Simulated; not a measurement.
# 6-layer 1T-ZnBr2 (AA) in a perpendicular field, part 2 of 3

Aim: how the 6-layer 1T-ZnBr2 (AA) screens a field along its normal, and what the field does to its bands. A positive field points along +c.

Plane-wave DFT, PBE-D3(BJ), built-in PAW.

So far, gap on the k-mesh (eV): step 2 (relaxing the slab) 3.23.

**3. Single point, field 0, start network**

A sawtooth potential applies the field, turning back in the middle of the vacuum. With the dipole correction the typed value is the field outside the slab. The induced dipole is small, so the SCF threshold is tight.

The cell differs from the one that the last finished run ended in (c 96.960 → 52.091 Å).

Input file input.yaml:

```yaml
crystal:
  lattice:
    - [3.7438565714, 0.0, 0.0]
    - [-1.8719282857, 3.242274899, 0.0]
    - [0.0, 0.0, 52.0905495242]
  atoms:
    - { symbol: Br, position: [0.6666666667, 0.3333333333, 0.1727760617] }
    - { symbol: Zn, position: [0.0, 0.0, 0.2014250086] }
    - { symbol: Br, position: [0.3333333333, 0.6666666667, 0.2299738545] }
    - { symbol: Br, position: [0.6666666667, 0.3333333333, 0.2924282518] }
    - { symbol: Zn, position: [0.0, 0.0, 0.3209662087] }
    - { symbol: Br, position: [0.3333333333, 0.6666666667, 0.3495033064] }
    - { symbol: Br, position: [0.6666666667, 0.3333333333, 0.4117880992] }
    - { symbol: Zn, position: [0.0, 0.0, 0.4403219712] }
    - { symbol: Br, position: [0.3333333333, 0.6666666667, 0.4688547436] }
    - { symbol: Br, position: [0.6666666667, 0.3333333333, 0.5311452564] }
    - { symbol: Zn, position: [0.0, 0.0, 0.5596780288] }
    - { symbol: Br, position: [0.3333333333, 0.6666666667, 0.5882119008] }
    - { symbol: Br, position: [0.6666666667, 0.3333333333, 0.6504966936] }
    - { symbol: Zn, position: [0.0, 0.0, 0.6790337913] }
    - { symbol: Br, position: [0.3333333333, 0.6666666667, 0.7075717482] }
    - { symbol: Br, position: [0.6666666667, 0.3333333333, 0.7700261455] }
    - { symbol: Zn, position: [0.0, 0.0, 0.7985749914] }
    - { symbol: Br, position: [0.3333333333, 0.6666666667, 0.8272239383] }
kpoints:
  mp_grid: { grid: [18, 18, 1] }
  band_path:
    path: [[0, 0, 0], [0.5, 0, 0], [0.33333333, 0.33333333, 0], [0, 0, 0]]
    npoints: 16
hamiltonian:
  xc: pbe
  dispersion: d3bj
scf:
  occupations: { method: fermi_dirac, width: 0.02585 }
  convergence: { dr2_threshold: 1.0e-10 }
efield:
  axis: 3
  dipole_correction: true
  ramp_position: 0.97
  ramp_width: 0.06
  amplitude: 0
output:
  dos: { projected: true, e_range: [-6, 5] }
  write_potential: true
  write_density: true
  volumetric_format: npy
  elf: true
```

Run with:

```sh
$ dft run input.yaml --threads 4 --pin off --max-ram 16384MiB --backend cpu --events-out ev --progress --plain --runs-dir out
```

Numbers of over 12 decimals in the logs are rounded to 6 here.

The log of the run:

```text
[...]
Crystal: 18 atoms, lattice volume = 632.307 Å³
Basis set: ecut = 420 eV, 12379 PW (Γ)
Bands: 96, of which v1, the nominal top of the filled ones, is band 78 counted from 1 (77 counted from 0)
Symmetry: 6 space group operations
k-points: 37 of 324 (time reversal used)
[...]
SCF iter   1: F=—  HF=-53331.578509 eV  |F-HF|=—  |Δ(HF+E_count)|=         —  Δρ=7.59e-4  dr2=4.73e-3  ethr=1.77e-3  p=-0.000 e·Å  D=-1.11e-13 V/Å  ΔV_dip=0.00 eV  dr2_dipole=3.01e-8  V_vac-E_F(+/−)=5.36/5.36 eV  ⟨swp⟩=11.9  Hψ=20257  notcnv=0  defer=97
efield: sawtooth ramp at fractional position 0.9700 (set: `efield.ramp_position`, or a place that a band, a saddle search or an elastic batch's reference lends), width 0.0600; the density the first Hamiltonian is built on has a dipole p = -0.000 e·Å; the dipole correction subtracts the counter field D = -1.11e-13 V/Å, which shifts the + side's vacuum level by +0.00 eV against the − side's; the planar-averaged density in the ramp window peaks in size at 7.0e-6 e/Å³
[...]
SCF iter   2: F=—  HF=-53331.588636 eV  |F-HF|=—  |Δ(HF+E_count)|=   1.01e-2  Δρ=4.10e-4  dr2=1.54e-3  ethr=3.03e-6  p=0.000 e·Å  D=2.02e-5 V/Å  ΔV_dip=-0.00 eV  dr2_dipole=1.46e-8  V_vac-E_F(+/−)=5.35/5.35 eV  ⟨swp⟩=3.0  Hψ=8765  notcnv=0  defer=433
[...]
SCF iter  11: F=-53331.589047 eV  HF=-53331.589047 eV  |F-HF|=1.60e-10  |Δ(HF+E_count)|=  8.73e-11  Δρ=6.13e-8  dr2=2.24e-11  ethr=1.00e-12  p=-0.000 e·Å  D=-4.17e-8 V/Å  ΔV_dip=0.00 eV  dr2_dipole=2.53e-14  V_vac-E_F(+/−)=5.30/5.30 eV  ⟨swp⟩=16.2  Hψ=19585  notcnv=0
SCF 1 converged in 11 iterations: F = -53331.589047 eV  dr2 = 2.24e-11
[...]
NSCF: frozen V_eff on 49 k-points
efield: sawtooth ramp at fractional position 0.9700 (kept from the solve that this one continues, or follows in the run), width 0.0600; the density the first Hamiltonian is built on has a dipole p = -0.000 e·Å; the dipole correction subtracts the counter field D = -4.17e-8 V/Å, which shifts the + side's vacuum level by +0.00 eV against the − side's; the planar-averaged density in the ramp window peaks in size at 1.3e-6 e/Å³
[...]
SCF converged after 11 iterations
Free energy (F): -53331.589047 eV
[...]
Internal energy: -53331.589047 eV  (E = F + TS)
E sigma→0 (E₀):  -53331.589047 eV
Fermi energy:    2.321279 eV
Dipole field:    D = 0.000000 V/Å  (p = 0.000000 e·Å, saw-weighted, corrected)
Work function:   Φ+ = 5.2994 eV   Φ− = 5.2994 eV
Levels:          The Fermi level and band energies are counted from a zero that moves with the ramp; work functions are not
[...]
--- Band table (eV; the first three rows and the last of 37) ---
  k-point 0: bands = [... 74 lower, 0.6229, 0.6229, 0.6290, 0.6290, 3.8862, 4.0374, 4.2646, 4.5265, ... 14 higher]
  k-point 1: bands = [... 74 lower, 0.5978, 0.6211, 0.6373, 0.6446, 4.0517, 4.1873, 4.3928, 4.6310, ... 14 higher]
  k-point 2: bands = [... 74 lower, 0.6047, 0.6321, 0.6519, 0.6621, 4.4411, 4.5386, 4.6884, 4.8625, ... 14 higher]
  k-point 36: bands = [... 74 lower, 0.2003, 0.2003, 0.2873, 0.2873, 4.6004, 4.6915, 4.8235, 4.9714, ... 14 higher]
```

Run time: 3.5 min. Hardware: 4 threads of Arm Neoverse V1, shared host; peak memory 3.3 GiB.

Reading the cycles: dr2 is the Hartree energy of the density residual (eV), the measure of convergence; HF is the Harris–Foulkes estimate of the energy, which meets the free energy F at convergence.

Numbers from this step:

```yaml
gap_on_the_k_mesh: 3.224 eV
dipole_along_the_normal: 2.75e-7 e·Å
gap_along_the_path: 3.223 eV
smallest_direct_gap_along_the_path: 3.257 eV
ionisation_energy_upper_face: 6.957 eV
electron_affinity_upper_face: 3.734 eV
gap_the_smaller_of_path_and_mesh: 3.223 eV
```

The electron's electrostatic potential energy less the Fermi level oscillates, so the rows of the table below give means over windows of 6.22 Å about each position, cut where the curve ends. Its maxima inside the range that stand out by 2 % of the span (Å: eV): 10.4: -5.64, 13.6: 0.999, 16.8: -5.69, 19.8: 0.954, 23.0: -5.69, 26.0: 0.956, 29.1: -5.69, 32.3: 0.954, 35.3: -5.69, 38.5: 0.999, 41.7: -5.64. Its minima: 9.8: -5.89, 11.1: -5.92, 16.1: -5.93, 17.4: -5.93, 22.3: -5.93, 23.6: -5.93, 28.5: -5.93, 29.8: -5.93, 34.7: -5.93, 36.0: -5.93, 40.9: -5.92, 42.3: -5.89.

Running mean over a fixed 2.7 Å (it still follows the layers) of the planar mean; the ramp of the sawtooth is left out. Table of electron's electrostatic potential energy less the Fermi level by z; means over each step:

```csv
z (Å),electron's electrostatic potential energy less the Fermi level (eV)
7.02,1.72
13.24,-3.15
19.46,-3.17
25.68,-3.17
31.90,-3.17
38.12,-3.15
44.34,0.422
```

The density of states has structure finer than the step of the table below, so its rows give means over 0.25 eV, whole bins alone (the curve runs from -6 to 3.54 eV). Peaks (eV: height): -5.780: 45.6, -5.500: 25.1, -5.390: 23.7, -3.190: 25.2, -2.250: 38.4, -2.110: 37.0, -2.030: 53.6.

Table of density of states by energy, zero at the Fermi level of the run, which the smearing sets inside the gap; means over each step:

energy (eV), density of states (states/eV a cell) and a bar:
```
    -5.75       26.0 ###################
    -5.50       15.7 ###########
    -5.25        6.7 #####
    -5.00        7.4 #####
    -4.75       11.1 ########
    -4.50       10.1 #######
    -4.25        8.5 ######
    -4.00       11.0 ########
    -3.75       16.1 ############
    -3.50       18.8 ##############
    -3.25       21.3 ################
    -3.00       14.5 ###########
    -2.75       14.3 ##########
    -2.50       19.6 ##############
    -2.25       29.3 #####################
    -2.00       41.2 ##############################
    -1.75       16.8 ############
    -1.50        0.0 
    -1.25        0.0 
    -1.00        0.0 
    -0.75        0.0 
    -0.50        0.0 
    -0.25        0.0 
     0.00        0.0 
     0.25        0.0 
     0.50        0.0 
     0.75        0.0 
     1.00        0.0 
     1.25        0.0 
     1.50        0.0 
     1.75        1.7 #
     2.00        6.1 ####
     2.25       10.3 ########
     2.50       14.6 ###########
     2.75       14.9 ###########
     3.00        0.9 #
     3.25        0.0
```

Projected DOS per atom over height of the atomic layer and energy from the Fermi level. Layers: Br Zn Br Br Zn Br Br Zn Br Br Zn Br Br Zn Br Br Zn Br from below.

Values in states/eV, 12 rows by 16 columns, each cell a mean:
```
0.08 0.16 0.08 0.15 0.15 0.08 0.19 0.10 0.10 0.19 0.08 0.15 0.15 0.08 0.16 0.08
0.44 0.93 0.36 0.66 0.66 0.35 0.89 0.42 0.42 0.89 0.35 0.66 0.66 0.36 0.93 0.44
0.03 0.08 0.03 0.06 0.06 0.03 0.08 0.03 0.03 0.08 0.03 0.06 0.06 0.03 0.08 0.03
0.00 0.00 0.00 0.00 0.00 0.00 0.00 0.00 0.00 0.00 0.00 0.00 0.00 0.00 0.00 0.00
0.00 0.00 0.00 0.00 0.00 0.00 0.00 0.00 0.00 0.00 0.00 0.00 0.00 0.00 0.00 0.00
0.00 0.00 0.00 0.00 0.00 0.00 0.00 0.00 0.00 0.00 0.00 0.00 0.00 0.00 0.00 0.00
0.88 0.29 1.04 0.67 0.68 1.13 0.33 1.00 1.00 0.33 1.13 0.68 0.67 1.04 0.29 0.88
1.85 0.56 1.89 1.06 1.05 1.79 0.51 1.61 1.61 0.51 1.79 1.05 1.06 1.89 0.56 1.85
1.32 0.36 1.41 0.80 0.80 1.39 0.36 1.25 1.25 0.36 1.39 0.80 0.80 1.41 0.36 1.32
0.75 0.25 0.91 0.56 0.56 0.95 0.27 0.85 0.85 0.27 0.95 0.56 0.56 0.91 0.25 0.75
0.62 0.21 0.71 0.44 0.44 0.72 0.22 0.65 0.65 0.22 0.72 0.44 0.44 0.71 0.21 0.62
0.75 0.85 0.79 0.81 0.81 0.78 0.85 0.79 0.79 0.85 0.78 0.81 0.81 0.79 0.85 0.75
```
Columns: height of the atomic layer (Å) from 9 to 43.1 (not evenly spaced); rows upwards: energy from the Fermi level (eV) from -5.96 to 3.49.

The electronic bands at the labelled points (eV, zero at the Fermi level of the run, which the smearing sets inside the gap):

| point | band 75 | band 76 | band 77 | band 78 | band 79 | band 80 | band 81 | band 82 |
| --- | --- | --- | --- | --- | --- | --- | --- | --- |
| Γ | -1.70 | -1.70 | -1.69 | -1.69 | 1.56 | 1.72 | 1.94 | 2.21 |
| halfway | -1.80 | -1.76 | -1.72 | -1.70 | 2.44 | 2.50 | 2.59 | 2.70 |
| M | -1.95 | -1.89 | -1.85 | -1.83 | 1.72 | 1.73 | 1.76 | 1.82 |
| halfway | -2.12 | -2.06 | -2.00 | -1.99 | 2.24 | 2.26 | 2.29 | 2.32 |
| K | -2.12 | -2.12 | -2.03 | -2.03 | 2.28 | 2.37 | 2.50 | 2.65 |
| halfway | -1.96 | -1.89 | -1.85 | -1.83 | 2.75 | 2.77 | 2.79 | 2.81 |
| Γ | -1.70 | -1.70 | -1.69 | -1.69 | 1.56 | 1.72 | 1.94 | 2.21 |

Electrostatic potential energy in the ca plane at fractional y = 0.000, with atoms of Zn within 0.2 Å of it. With pseudopotentials it is smooth inside the atoms' cores, unlike the true potential.

Ten even steps from '0' (-33 eV) to '9' (8 eV), each cell a mean:
```
99999999999999999999984000178999999999851001
99999999999999999999987312589999999999874224
99999999999999999999988777889999999999988778
99999999999999999998888988888899999988889889
99999999999999999998888999988889999988889999
99999999999999999998888999988889999988889999
99999999999999999999888888888899999998888888
99999999999999999999998645789999999999986446
99999999999999999999986100379999999999862002
99999999999999999999984000168999999999850000
```
Columns run along c (16.0 Å, from fractional 0.03 to 0.34 of the cell; values clipped at the 3rd and 97th percentile), rows up along a (3.7 Å). Atoms in or near the plane, at fractional coordinates: Zn at (0.20, 0.00), Zn at (0.32, 0.00).

Valence density in the ca plane at fractional y = 0.000, with atoms of Zn within 0.2 Å of it. It is the smooth field of the valence electrons, not physical close to the nuclei.

Values in e/Å³, 6 rows by 16 columns, each cell a mean:
```
 0  0  0  0  0  0  0  0  4  4  0  0  0  0  1  7
 0  0  0  0  0  0  0  0  0  0  0  0  0  0  0  0
 0  0  0  0  0  0  0  0  0  0  0  0  0  0  0  0
 0  0  0  0  0  0  0  0  0  0  0  0  0  0  0  0
 0  0  0  0  0  0  0  0  0  0  0  0  0  0  0  1
 0  0  0  0  0  0  0  0  7  8  0  0  0  0  2 13
```
Columns run along c (16.0 Å, from fractional 0.03 to 0.34 of the cell), rows up along a (3.7 Å). Atoms in or near the plane, at fractional coordinates: Zn at (0.20, 0.00), Zn at (0.32, 0.00).

ELF in the ca plane at fractional y = 0.000, with atoms of Zn within 0.2 Å of it. It is the smooth field of the valence electrons, not physical close to the nuclei.

Ten even steps from '0' (0.00) to '9' (0.80), each cell a mean:
```
00000000000000000000111000111000000000110001
00000000000000000012221111112210000112211111
00000000000000001346653111246653001356632112
00000000000000013579986311479985102689873113
00000000000000014789997311589996102799984114
00000000000000013689997311589996102799974114
00000000000000002467875211368874101578752112
00000000000000000123432111124431000234421111
00000000000000000000111100111100000001111001
00000000000000000000011000111000000000110000
```
Columns run along c (16.0 Å, from fractional 0.03 to 0.34 of the cell), rows up along a (3.7 Å). Atoms in or near the plane, at fractional coordinates: Zn at (0.20, 0.00), Zn at (0.32, 0.00).

The gap is 3.22 eV, with the valence edge 6.96 eV and the conduction edge 3.73 eV under the upper vacuum level.

**4. Single point, field 0.1 V/Å**

Edit input.yaml of step 3 so:

```diff
@@ -40,5 +40,4 @@
   ramp_width: 0.06
-  amplitude: 0
+  amplitude: 0.1
 output:
-  dos: { projected: true, e_range: [-6, 5] }
   write_potential: true
@@ -46,2 +45 @@
   volumetric_format: npy
-  elf: true
```

The log of the run:

```text
[...]
Crystal: 18 atoms, lattice volume = 632.307 Å³
Basis set: ecut = 420 eV, 12379 PW (Γ)
Bands: 96, of which v1, the nominal top of the filled ones, is band 78 counted from 1 (77 counted from 0)
Symmetry: 6 space group operations
k-points: 37 of 324 (time reversal used)
[...]
k-point 0: bands = [... 74 lower, 0.8379, 0.8379, 1.0237, 1.0237, 3.6780, 4.0219, 4.2893, 4.5408, ... 14 higher]
  k-point 1: bands = [... 74 lower, 0.7406, 0.8477, 0.9268, 1.0356, 3.8324, 4.1640, 4.4172, 4.6481, ... 14 higher]
  k-point 2: bands = [... 74 lower, 0.6891, 0.6915, 0.8556, 1.0449, 4.1901, 4.4850, 4.7024, 4.8891, ... 14 higher]
  k-point 36: bands = [... 74 lower, 0.2644, 0.2876, 0.5168, 0.5458, 4.3663, 4.6139, 4.8073, 4.9854, ... 14 higher]
[key lines of the parts left out:]
SCF converged after 13 iterations
Free energy (F): -53331.598261 eV
Fermi energy:    2.383135 eV
Dipole field:    D = 0.052737 V/Å  (p = 0.184280 e·Å, saw-weighted, corrected)
```

Wall time 3.6 min (4 threads); peak memory 3.1 GiB.

The dipole is 0.184 e·Å, and the gap 2.633 eV.

**5. Atoms held, field -0.1 V/Å**

Edit input.yaml of step 4 so:

```diff
@@ -40,3 +40,3 @@
   ramp_width: 0.06
-  amplitude: 0.1
+  amplitude: -0.1
 output:
```

The log of the run:

```text
[...]
Crystal: 18 atoms, lattice volume = 632.307 Å³
Basis set: ecut = 420 eV, 12379 PW (Γ)
Bands: 96, of which v1, the nominal top of the filled ones, is band 78 counted from 1 (77 counted from 0)
Symmetry: 6 space group operations
k-points: 37 of 324 (time reversal used)
[...]
k-point 0: bands = [... 74 lower, 0.8379, 0.8379, 1.0237, 1.0237, 3.6780, 4.0219, 4.2893, 4.5408, ... 14 higher]
  k-point 1: bands = [... 74 lower, 0.7406, 0.8477, 0.9268, 1.0356, 3.8324, 4.1640, 4.4172, 4.6481, ... 14 higher]
  k-point 2: bands = [... 74 lower, 0.6891, 0.6915, 0.8556, 1.0449, 4.1901, 4.4850, 4.7024, 4.8891, ... 14 higher]
  k-point 36: bands = [... 74 lower, 0.2644, 0.2876, 0.5168, 0.5458, 4.3663, 4.6139, 4.8073, 4.9854, ... 14 higher]
[key lines of the parts left out:]
SCF converged after 13 iterations
Free energy (F): -53331.598261 eV
Fermi energy:    2.383135 eV
Dipole field:    D = -0.052737 V/Å  (p = -0.184280 e·Å, saw-weighted, corrected)
```

It took 3.6 min on 4 threads; peak memory 3.1 GiB.

The dipole is -0.184 e·Å, and the gap 2.633 eV.

**6. Atoms held, field 0.2 V/Å**

Edit input.yaml of step 5 so:

```diff
@@ -40,3 +40,3 @@
   ramp_width: 0.06
-  amplitude: -0.1
+  amplitude: 0.2
 output:
```

The log of the run:

```text
[...]
Crystal: 18 atoms, lattice volume = 632.307 Å³
Basis set: ecut = 420 eV, 12379 PW (Γ)
Bands: 96, of which v1, the nominal top of the filled ones, is band 78 counted from 1 (77 counted from 0)
Symmetry: 6 space group operations
k-points: 37 of 324 (time reversal used)
[...]
k-point 0: bands = [... 74 lower, 1.1529, 1.1529, 1.4406, 1.4406, 3.3350, 3.8655, 4.2590, 4.6039, ... 14 higher]
  k-point 1: bands = [... 74 lower, 1.0554, 1.1176, 1.3417, 1.4510, 3.4815, 3.9949, 4.3771, 4.7165, ... 14 higher]
  k-point 2: bands = [... 74 lower, 0.9302, 1.0797, 1.1065, 1.4581, 3.8188, 4.2819, 4.6362, 4.9673, ... 14 higher]
  k-point 36: bands = [... 74 lower, 0.4720, 0.5117, 0.8715, 0.9225, 4.0042, 4.3930, 4.7303, 5.0605, ... 14 higher]
[key lines of the parts left out:]
SCF converged after 13 iterations
Free energy (F): -53331.625905 eV
Fermi energy:    2.392500 eV
Dipole field:    D = 0.105493 V/Å  (p = 0.368629 e·Å, saw-weighted, corrected)
```

The job ended after 3.7 min (4 threads; peak memory 3.1 GiB).

The dipole is 0.369 e·Å, and the gap 1.832 eV.

(Continued in part 3 of 3.)

[Logs are printed without paths, hosts, clocks, repeated set-up lines and the standing remarks that a program may print on its own settings, such as how far it seeks lower states.]

[Hosts, paths, dates, database ids (printed as entryN), source tags and the programs' standing remarks are cut or masked in the printed files.]

[Maps of the electrostatic potential energy from the program leave out the sawtooth potential of an applied field or a dipole correction, so their vacuum need not be flat; planar profiles and work functions include it.]

[The density of states shown here was stored with 400 of the rows of the run's finer table, so its peaks can read low, often by over a quarter, or be missed, and its means over a window can be off by a tenth or more.]
